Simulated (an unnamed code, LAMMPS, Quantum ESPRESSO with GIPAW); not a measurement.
# 29Si and 17O NMR of a model of silicate glass

Which local units give which NMR lines? A small periodic model is made and every site computed. The system is a silicate glass of 41 atoms, Si11Ca4O26. Measured values for like units in real glasses exist for 29Si in Q3, 29Si in Q2 and 29Si in Q4; they stand at the end.

**1. Making the glass**

A glass has no crystal structure to start from, so one is made by melting and cooling. A pair potential does this.

11 SiO2 and 4 CaO are placed at random in a cube, melted at 4000 K and cooled at 20 K/ps under a pair potential with partial charges, then annealed from 600 K and put through a short minimisation. The parameters are a working set for making starting structures, not a validated force field for this composition.

File glass.data:

```
glass

41 atoms
3 atom types

0 8.4296 xlo xhi
0 8.4296 ylo yhi
0 8.4296 zlo zhi

Masses

1 28.085 # Si
2 40.078 # Ca
3 15.999 # O

Atoms # charge

1 1 2.4000 0.2922 1.7443 7.7379
2 1 2.4000 0.2130 6.0465 7.1027
3 1 2.4000 4.5729 1.8246 5.0200
4 1 2.4000 5.5365 8.2348 4.8351
5 1 2.4000 6.4919 6.9605 3.4422
6 1 2.4000 3.7444 2.3542 6.6775
7 1 2.4000 0.0570 1.5530 2.8169
8 1 2.4000 1.7497 3.2814 6.6383
9 1 2.4000 4.0064 0.1890 3.1854
10 1 2.4000 7.5822 3.8263 7.8541
11 1 2.4000 5.8578 0.8582 6.3711
12 2 1.2000 4.7580 4.9204 1.2907
13 2 1.2000 2.0293 0.3553 3.6631
14 2 1.2000 0.7077 1.0345 0.9148
15 2 1.2000 2.2684 1.3356 5.6275
16 3 -1.2000 2.0177 3.4830 3.4945
17 3 -1.2000 5.2918 3.4990 2.7983
18 3 -1.2000 3.0313 5.3311 5.0014
19 3 -1.2000 7.1363 2.3791 4.8290
20 3 -1.2000 4.7271 2.9109 0.3325
21 3 -1.2000 7.1820 0.9575 8.2542
22 3 -1.2000 7.6800 6.4747 1.3731
23 3 -1.2000 6.0009 5.5538 4.7455
24 3 -1.2000 0.8720 5.2408 5.3441
[... 14 lines left out ...]
39 3 -1.2000 7.2325 0.6180 4.2054
40 3 -1.2000 3.7754 2.9001 3.5644
41 3 -1.2000 6.1482 7.1753 6.3033
```

File in.glass:

```
units metal
atom_style charge
boundary p p p
read_data glass.data
pair_style hybrid/overlay coul/dsf 0.25 8.0 pedone 5.5
pair_coeff * * coul/dsf
pair_coeff 1 1 pedone 0 1 1 20 # Si-Si
pair_coeff 1 2 pedone 0 1 1 20 # Si-Ca
pair_coeff 1 3 pedone 0.340554 2.0067 2.1 1 # Si-O
pair_coeff 2 2 pedone 0 1 1 20 # Ca-Ca
pair_coeff 2 3 pedone 0.030211 2.241334 2.923245 5 # Ca-O
pair_coeff 3 3 pedone 0.042395 1.379316 3.618701 22 # O-O
neigh_modify every 1 delay 0 check yes one 4000
minimize 1e-6 1e-6 300 3000
reset_timestep 0
timestep 0.001
velocity all create 4000 4021 mom yes rot yes
thermo_style custom step temp pe press vol density
thermo 5000
fix 1 all nvt temp 4000 4000 0.1
run 20000
unfix 1
timestep 0.002
thermo 7708
dump 1 all custom 18500 quench.dump id type xs ys zs
dump_modify 1 sort id
fix 2 all nvt temp 4000 300 0.1
run 92500
unfix 2
undump 1
thermo 2500
fix 3 all npt temp 600 300 0.1 iso 1.0 1.0 1.0
run 15000
unfix 3
fix 4 all box/relax iso 0.0
minimize 1e-10 1e-8 2000 20000
write_dump all custom final.dump id type xs ys zs modify sort id
```

The run is started by

```console
lmp -in in.glass -log none -nocite
```

Numbers of over 12 decimals in the logs are rounded to 6 here.

Output:

```text
LAMMPS
  orthogonal box = (0 0 0) to (8.4296 8.4296 8.4296)
  41 atoms
   Step          Temp          E_pair         E_mol          TotEng         Press
         0   0             -200.16886      0             -200.16886      344493.62
        88   0             -638.98658      0             -638.98658      1886.5925
88 steps with 41 atoms
Minimization stats:
  Stopping criterion = linesearch alpha is zero
  Energy initial, next-to-last, final =
     -200.168864335528  -638.986581718543  -638.986581718543
   Step          Temp          PotEng         Press          Volume        Density
         0   4000          -638.98658      38765.905      598.99183      2.45403
      5000   5054.9526     -617.06657     -5958.0006      598.99183      2.45403
     10000   3459.3865     -617.59726      23420.539      598.99183      2.45403
     15000   4897.7744     -616.3666       24248.502      598.99183      2.45403
     20000   4021.7528     -615.63273      52974.047      598.99183      2.45403
20000 steps with 41 atoms
   Step          Temp          PotEng         Press          Volume        Density
     20000   4021.7528     -615.63273      52974.047      598.99183      2.45403
     23124   3613.0808     -621.24123      41019.292      598.99183      2.45403
     30832   3897.7892     -617.119       -3195.7178      598.99183      2.45403
     38540   3188.5888     -620.82451      51869.497      598.99183      2.45403
     46248   3066.7822     -624.62964      10129          598.99183      2.45403
     53956   2467.5022     -629.18289     -27440.87       598.99183      2.45403
     61664   1997.8798     -632.64875      18358.121      598.99183      2.45403
     69372   2752.4076     -631.12894      50770.355      598.99183      2.45403
     77080   1757.6353     -634.6493      -26976.732      598.99183      2.45403
     84788   1504.1043     -635.6172      -8804.3585      598.99183      2.45403
     92496   1230.472      -637.91199      12270.929      598.99183      2.45403
    100204   1033.9144     -638.4449      -18045.365      598.99183      2.45403
    107912   514.81837     -641.2723      -25487.75       598.99183      2.45403
    112500   339.74653     -641.78993     -42828.462      598.99183      2.45403
92500 steps with 41 atoms
   Step          Temp          PotEng         Press          Volume        Density
    112500   339.74653     -641.78993     -42828.462      598.99183      2.45403
    115000   557.25966     -641.29346      3875.4227      556.34756      2.6421324
    117500   538.6501      -641.8493      -4306.0298      553.77319      2.6544151
    120000   435.03609     -641.82948      21618.514      555.81452      2.6446663
    122500   435.93186     -642.36972      4235.4185      555.46853      2.6463136
    125000   412.25247     -642.21462     -23789.993      563.00128      2.6109069
    127500   341.35165     -642.9972      -3730.9413      560.42879      2.6228915
15000 steps with 41 atoms
WARNING: Energy due to 1 extra global DOFs will be included in minimizer energies
   Step          Temp          PotEng         Press          Volume        Density
    127500   341.35165     -642.9972      -3730.9413      560.42879      2.6228915
    127656   341.35165     -644.02587      3699.1999      554.04175      2.6531284
156 steps with 41 atoms
Minimization stats:
  Stopping criterion = linesearch alpha is zero
  Energy initial, next-to-last, final =
      -642.99720300917  -644.025867324063  -644.025867324063
```

**2. Relaxing the model**

NMR parameters follow bond lengths and angles closely, so the start is relaxed by DFT first. Cell and atoms are free.

This step: DFT, PBE, plane waves, PAW, scalar-relativistic, relaxation; PAW set soft_1 (unnamed code).

File input.yaml:

```yaml
crystal:
  lattice:
    - [8.2132333855, 0.0, 0.0]
    - [0.0, 8.2132333855, 0.0]
    - [0.0, 0.0, 8.2132333855]
  atoms:
    - { symbol: Si, position: [0.198077, 0.598813, 0.841425] }
    - { symbol: Si, position: [0.944265, 0.35882, 0.932333] }
    - { symbol: Si, position: [0.653407, 0.562673, 0.016943] }
    - { symbol: Si, position: [0.111185, 0.701135, 0.478986] }
    - { symbol: Si, position: [0.623729, 0.120698, 0.342456] }
    - { symbol: Si, position: [0.834161, 0.81109, 0.259208] }
    - { symbol: Si, position: [0.411881, 0.605188, 0.278675] }
    - { symbol: Si, position: [0.082953, 0.095678, 0.176608] }
    - { symbol: Si, position: [0.621318, 0.851954, 0.786738] }
    - { symbol: Si, position: [0.351378, 0.98023, 0.567988] }
    - { symbol: Si, position: [0.360177, 0.890808, 0.045005] }
    - { symbol: Ca, position: [0.432775, 0.237054, 0.9402] }
    - { symbol: Ca, position: [0.258403, 0.342672, 0.541844] }
    - { symbol: Ca, position: [0.962218, 0.09126, 0.596842] }
    - { symbol: Ca, position: [0.756577, 0.479203, 0.573001] }
    - { symbol: O, position: [0.649335, 0.665894, 0.846259] }
    - { symbol: O, position: [0.112849, 0.631904, 0.660961] }
    - { symbol: O, position: [0.453111, 0.092667, 0.445329] }
    - { symbol: O, position: [0.522513, 0.930071, 0.943872] }
    - { symbol: O, position: [0.329386, 0.464413, 0.799293] }
    - { symbol: O, position: [0.256214, 0.046092, 0.091136] }
    - { symbol: O, position: [0.954845, 0.326707, 0.743591] }
    - { symbol: O, position: [0.581843, 0.186833, 0.173075] }
    - { symbol: O, position: [0.744012, 0.224598, 0.449365] }
    - { symbol: O, position: [0.708604, 0.939092, 0.327062] }
    - { symbol: O, position: [0.225627, 0.58372, 0.363796] }
    - { symbol: O, position: [0.001973, 0.219141, 0.050512] }
    - { symbol: O, position: [0.282931, 0.102258, 0.700874] }
    - { symbol: O, position: [0.103458, 0.171394, 0.351311] }
    - { symbol: O, position: [0.481822, 0.857512, 0.647512] }
    - { symbol: O, position: [0.979655, 0.923334, 0.183906] }
    - { symbol: O, position: [0.749037, 0.681657, 0.143405] }
    - { symbol: O, position: [0.776821, 0.942631, 0.741104] }
    - { symbol: O, position: [0.526581, 0.549881, 0.416078] }
    - { symbol: O, position: [0.760586, 0.412979, 0.969788] }
    - { symbol: O, position: [0.396217, 0.789213, 0.208249] }
    - { symbol: O, position: [0.262508, 0.764131, 0.924479] }
    - { symbol: O, position: [0.479803, 0.524776, 0.105476] }
    - { symbol: O, position: [0.929593, 0.71601, 0.410285] }
    - { symbol: O, position: [0.06359, 0.517922, 0.959695] }
    - { symbol: O, position: [0.200462, 0.873393, 0.498624] }
  symmetry: { detect: false }
kpoints:
  mp_grid: { grid: [2, 2, 2] }
scf:
  occupations: { method: fermi_dirac, width: 0.05 }
hamiltonian:
  xc: pbe
  pseudopotentials: { kind: paw, paw: { folder: soft_1 } }
output:
  forces: true
  stress: true
relax:
  f_tol: 0.04
  max_steps: 160
  escape_saddle: false
  cell: { stress_tol: 0.4, fix: [] }
```

The run is started by

```console
dft run input.yaml --threads 4 --pin off --max-ram 14336MiB --backend cpu --events-out ev --progress --plain --runs-dir out
```

Output:

```text
Engine: dft, aarch64-unknown-linux-gnu
Pseudopotentials: kind: paw
Pseudopotential: Si, paw, valence charge 4, recommended cutoff 420 eV (normal), soft_1/Si.paw
Pseudopotential: Ca, paw, valence charge 10, recommended cutoff 420 eV (normal), soft_1/Ca.paw
Pseudopotential: O, paw, valence charge 6, recommended cutoff 420 eV (normal), soft_1/O.paw
Functional definition: PBE
  parameter kappa = 0.804
  parameter beta = 0.066725
  exchange = pbe_x(kappa = kappa, mu = beta*pi^2/3)
  correlation = pbe_c(beta = beta)
Crystal: 41 atoms, lattice volume = 554.042 Å³
Basis set: ecut = 420 eV, 10827 PW (Γ), exchange–correlation on 120×120×120 points (8 copies of the dense FFT grid, shifted against one another)
Bands: 161, of which v1, the nominal top of the filled ones, is band 120 counted from 1 (119 counted from 0)
Symmetry: 1 space group operations
k-points: 8
Non-local potential: Si, projectors of the file, l = 0: 2, l = 1: 2, l = 2: 1
Non-local potential: Ca, projectors of the file, l = 0: 3, l = 1: 2, l = 2: 2
Non-local potential: O, projectors of the file, l = 0: 2, l = 1: 2, l = 2: 1
PAW form: soft (Blöchl's): semilocal exchange-correlation on the pseudo side does not see the compensation charge
PAW one-centre angular grid: Si, 110 points (default); XC on 64 Gauss nodes
PAW one-centre angular grid: Ca, 110 points (default); XC on 64 Gauss nodes
PAW one-centre angular grid: O, 110 points (default); XC on 64 Gauss nodes
Initial density: superposition of atomic densities (chi_scale 0.1, normalization cell, long waves kept (reshape's long-wave potential 0.88 eV rms))
Initial wavefunctions: pseudopotential atomic-orbital guess
Functional: x = pbe(κ = 0.804, μ = 0.219515), c = pbe(β = 0.066725)
SCF iter   1: F=—  HF=-29089.373939 eV  |F-HF|=—  |Δ(HF+E_count)|=         —  Δρ=1.03e-1  dr2=8.15e1  ethr=3.10e-3  ⟨swp⟩=8.0  Hψ=6668  notcnv=0  defer=161
preconditioner: auto → Resta (q_TF=auto, 2.373 Å⁻¹)  ε∞=4.2  [insulator: Δε(μ)=0.697 eV  Ē_g=12.744 eV  σ=0.050 eV  W_gap=1.00  n_scr=122 (ndim 8)  ℏωp=22.8 eV  f_vac=0.031  D(μ)=0.07/eV (n_scr^D=0)  ε∞_Penn≈4.2]
SCF iter   2: F=—  HF=-29067.201470 eV  |F-HF|=—  |Δ(HF+E_count)|=    2.22e1  Δρ=4.21e-2  dr2=1.79e1  ethr=3.10e-3  ⟨swp⟩=3.4  Hψ=2590  notcnv=0  defer=256
SCF iter   3: F=—  HF=-29062.463565 eV  |F-HF|=—  |Δ(HF+E_count)|=    4.74e0  Δρ=1.73e-2  dr2=3.39e0  ethr=3.10e-3  ⟨swp⟩=4.4  Hψ=3288  notcnv=0  defer=257
SCF iter   4: F=—  HF=-29061.655476 eV  |F-HF|=—  |Δ(HF+E_count)|=   8.08e-1  Δρ=7.49e-3  dr2=3.19e-1  ethr=1.41e-3  ⟨swp⟩=4.5  Hψ=2628  notcnv=0  defer=263
SCF iter   5: F=—  HF=-29061.667690 eV  |F-HF|=—  |Δ(HF+E_count)|=   1.22e-2  Δρ=4.07e-3  dr2=8.72e-2  ethr=1.33e-4  ⟨swp⟩=4.0  Hψ=2046  notcnv=0  defer=263
SCF iter   6: F=—  HF=-29061.667238 eV  |F-HF|=—  |Δ(HF+E_count)|=   4.51e-4  Δρ=1.21e-3  dr2=9.14e-3  ethr=3.63e-5  ⟨swp⟩=2.1  Hψ=1821  notcnv=0  defer=263
SCF iter   7: F=—  HF=-29061.674605 eV  |F-HF|=—  |Δ(HF+E_count)|=   7.37e-3  Δρ=3.44e-4  dr2=7.78e-4  ethr=3.81e-6  ⟨swp⟩=2.0  Hψ=2049  notcnv=0  defer=263
SCF iter   8: F=—  HF=-29061.675355 eV  |F-HF|=—  |Δ(HF+E_count)|=   7.50e-4  Δρ=2.97e-4  dr2=3.89e-4  ethr=3.24e-7  ⟨swp⟩=2.0  Hψ=1824  notcnv=0  defer=263
SCF iter   9: F=—  HF=-29061.675382 eV  |F-HF|=—  |Δ(HF+E_count)|=   2.69e-5  Δρ=5.07e-5  dr2=1.79e-5  ethr=1.62e-7  ⟨swp⟩=2.0  Hψ=1713  notcnv=0  defer=263
SCF iter  10: F=—  HF=-29061.675038 eV  |F-HF|=—  |Δ(HF+E_count)|=   3.43e-4  Δρ=3.53e-5  dr2=5.50e-6  ethr=7.47e-9  ⟨swp⟩=2.0  Hψ=1981  notcnv=0  defer=263
SCF iter  11: F=—  HF=-29061.675039 eV  |F-HF|=—  |Δ(HF+E_count)|=   3.05e-7  Δρ=1.08e-5  dr2=6.46e-7  ethr=2.29e-9  ⟨swp⟩=2.0  Hψ=1891  notcnv=0  defer=263
SCF iter  12: F=-29061.675039 eV  HF=-29061.675039 eV  |F-HF|=4.37e-8  |Δ(HF+E_count)|=   5.04e-7  Δρ=3.67e-6  dr2=7.87e-8  ethr=4.17e-11  ⟨swp⟩=3.0  Hψ=4871  notcnv=0
[...]
E sigma→0 (E₀):  -29064.641670 eV
Fermi energy:    6.259681 eV
--- Per-component energies (eV) ---
  E_band       = -1294.663845
  E_kinetic    = 5959.605944
  E_local      = -15640.488513  (includes V_loc(G=0)·N_el)
  E_nonlocal   = 1958.555231
  E_hartree    = 5725.094611
  E_xc         = -3015.680316
  E_vxc        = -3564.447917  (∫ρ·V_xc dr)
  E_paw        = -13339.064422  (= ΣΔE_a)
  E_vpaw       = -1458.099327  (= ΣTr[D̂ρ^β])
  E_aug_tail   = 0.021081  (compensation charges beyond the density's cutoff)
  E_ewald      = -10712.685286
  E_smearing   = -0.000000  (= −TS)
  E_closure    = -0.000000  (closes the sum)
  Σ components = -29064.641670   (vs F -29064.641670, Δ=0.00e0)
--- Forces (eV/Å), atoms counted from 1 ---
  atom   1  Si     0.00338569    -0.00755530     0.00766423
  atom   2  Si    -0.00552302    -0.01007479    -0.00722096
  atom   3  Si    -0.00103899     0.00550131    -0.00239200
  atom   4  Si    -0.00058130    -0.00681625     0.01531237
  atom   5  Si     0.01930833     0.02975053     0.01513598
  atom   6  Si    -0.01473823    -0.00367418     0.00771313
  atom   7  Si     0.01952109    -0.01362603    -0.00184917
  atom   8  Si    -0.00390165     0.01054972    -0.00735846
  atom   9  Si     0.00661573    -0.00324268    -0.00168245
  atom  10  Si     0.01292183     0.01301854    -0.00439298
  atom  11  Si     0.01490581     0.00155400    -0.00888864
  atom  12  Ca     0.00519715     0.00190732    -0.00174860
  atom  13  Ca     0.00496960     0.00457868    -0.00302507
  atom  14  Ca    -0.01354717    -0.01162157    -0.00420338
[...]
atom  37  O     -0.00227941     0.00299842    -0.00217120
  atom  38  O      0.00071276     0.00502430    -0.00131422
  atom  39  O      0.00083580     0.00660092    -0.00352407
  atom  40  O     -0.00935700     0.00203353    -0.00003240
  atom  41  O     -0.00728565    -0.01432001     0.00056782
  max |Σ_I F_I| component: 2.17e-5 eV/Å
--- Stress (GPa, compression-positive) ---
        0.047002       0.117124      -0.014151
        0.117130       0.301430      -0.146211
       -0.014158      -0.146213      -0.022966
  P = ⅓ Tr σ = 0.1085 GPa (1.085 kbar)
--- Relaxed structure (14 steps of the walk, 13 accepted, 1 SCFs on fresh bases) ---
  F+E_penalty+E_count = -29064.64167020 eV   max|allowed force component| = 2.975e-2 eV/Å   (the final SCF, on the basis selected at the relaxed cell)
  cell:  # Å, volume = 555.1555 Å³
    - [8.209937, 0.153544, 0.000231138]
    - [0.153544, 8.479699, -0.214391]
    - [0.000231138, -0.214391, 7.982456]
  atoms:
    - { symbol: Si, position: [0.204675, 0.581619, 0.837063] }
    - { symbol: Si, position: [0.956163, 0.358331, 0.911206] }
    - { symbol: Si, position: [0.665567, 0.576307, 0.00761879] }
    - { symbol: Si, position: [0.131168, 0.702225, 0.476583] }
    - { symbol: Si, position: [0.607535, 0.125242, 0.357663] }
    - { symbol: Si, position: [0.847747, 0.826366, 0.256094] }
    - { symbol: Si, position: [0.439872, 0.620135, 0.284958] }
    - { symbol: Si, position: [0.069479, 0.097901, 0.172118] }
    - { symbol: Si, position: [0.618510, 0.851596, 0.788910] }
    - { symbol: Si, position: [0.350626, 0.983220, 0.580313] }
    - { symbol: Si, position: [0.350683, 0.876727, 0.048653] }
    - { symbol: Ca, position: [0.438505, 0.230771, 0.955576] }
    - { symbol: Ca, position: [0.233876, 0.320202, 0.548380] }
    - { symbol: Ca, position: [0.915421, 0.075688, 0.586881] }
    - { symbol: Ca, position: [0.743268, 0.474203, 0.585607] }
    - { symbol: O, position: [0.641929, 0.658532, 0.825931] }
    - { symbol: O, position: [0.109004, 0.617216, 0.654099] }
    - { symbol: O, position: [0.421836, 0.085647, 0.429406] }
    - { symbol: O, position: [0.514710, 0.932158, 0.953333] }
    - { symbol: O, position: [0.341056, 0.446125, 0.789946] }
    - { symbol: O, position: [0.252871, 0.045778, 0.091134] }
    - { symbol: O, position: [0.971497, 0.316946, 0.711786] }
    - { symbol: O, position: [0.583571, 0.197591, 0.180968] }
    - { symbol: O, position: [0.693763, 0.228814, 0.508115] }
    - { symbol: O, position: [0.724619, 0.952360, 0.356813] }
    - { symbol: O, position: [0.252827, 0.578298, 0.360546] }
    - { symbol: O, position: [-0.00111796, 0.215191, 0.030833] }
    - { symbol: O, position: [0.287160, 0.113212, 0.720342] }
    - { symbol: O, position: [0.070078, 0.179334, 0.357525] }
[...]
- { symbol: O, position: [0.255150, 0.751815, 0.925035] }
    - { symbol: O, position: [0.494474, 0.528960, 0.098711] }
    - { symbol: O, position: [0.947386, 0.717920, 0.395591] }
    - { symbol: O, position: [0.065106, 0.513514, 0.961256] }
    - { symbol: O, position: [0.190772, 0.881836, 0.509551] }
[key lines of the parts left out:]
SCF converged after 5 iterations
Free energy (F): -29064.641670 eV
```

Wall time 3.6 min (4 threads of Arm Neoverse V1, shared host); peak memory 2.1 GiB.

Step by step:

```
step  energy less that of the first step (eV)  largest force component (eV/Å)  pressure (GPa)  volume (Å³)
   1                                   0.0000                          3.0833            5.80       554.04
   2                                  -1.7346                          2.1723            3.89       551.20
   3                                  -2.4362                          1.0825            0.29       559.45
   4                                  -2.6382                          1.4121            0.95       546.30
   5                                  -2.7983                          0.1466           -0.20       554.13
   6                                  -2.8055                          0.2954            0.32       551.99
   7                                  -2.8568                          0.1586            0.16       552.22
   8                                  -2.8913                          0.1353           -0.14       553.81
   9                                  -2.8631                          0.3757           -0.21       553.93
  10                                  -2.9132                          0.1027           -0.10       554.38
  11                                  -2.9192                          0.1133           -0.02       554.58
  12                                  -2.9191                          0.0844           -0.05       556.38
  13                                  -2.9249                          0.0776            0.05       555.25
  14                                  -2.9266                          0.0301            0.00       555.16
 15*                                  -2.9666                          0.0298            0.11       555.16
```

Relaxation steps marked * repeat the geometry before them on a plane-wave basis chosen anew for their cell, so energy and pressure can jump there. Relaxation step 9 was tried and not accepted.

```csv
cell as run,before,after,change
a (Å),8.213,8.211,-0.0 %
b (Å),8.213,8.484,+3.3 %
c (Å),8.213,7.985,-2.8 %
α (°),90.00,92.99,+3.3 %
β (°),90.00,90.03,+0.0 %
γ (°),90.00,87.89,-2.3 %
volume (Å³/atom),13.51,13.54,+0.2 %
```

The atoms that moved most (Å, as changes of fractional coordinates times the final cell):

```csv
atom,dx,dy,dz,length
O24,-0.412,0.015,0.468,0.624
O34,0.377,0.278,0.026,0.469
Ca14,-0.387,-0.137,-0.076,0.417
O22,0.135,-0.073,-0.252,0.295
O18,-0.258,-0.061,-0.126,0.293
O25,0.134,0.109,0.235,0.291
Ca13,-0.205,-0.196,0.057,0.289
O29,-0.273,0.061,0.048,0.284
```

(Part 1 of 3 ends here.)

[Banner, clock, file and message-heading lines were taken out of the pw.x and gipaw.x logs.]

[Logs are printed without paths, hosts, clocks, repeated set-up lines and the standing remarks that a program may print on its own settings, such as how far it seeks lower states.]

[Hosts, paths, dates, database ids (printed as entryN), source tags and the programs' standing remarks are cut or masked in the printed files.]

[Where a shifted k mesh is named, it is that of the shielding runs; field gradients and relaxations by the unnamed code can have run on the unshifted mesh.]

[This study's Quantum ESPRESSO runs used a patched development version (8.0dev).]
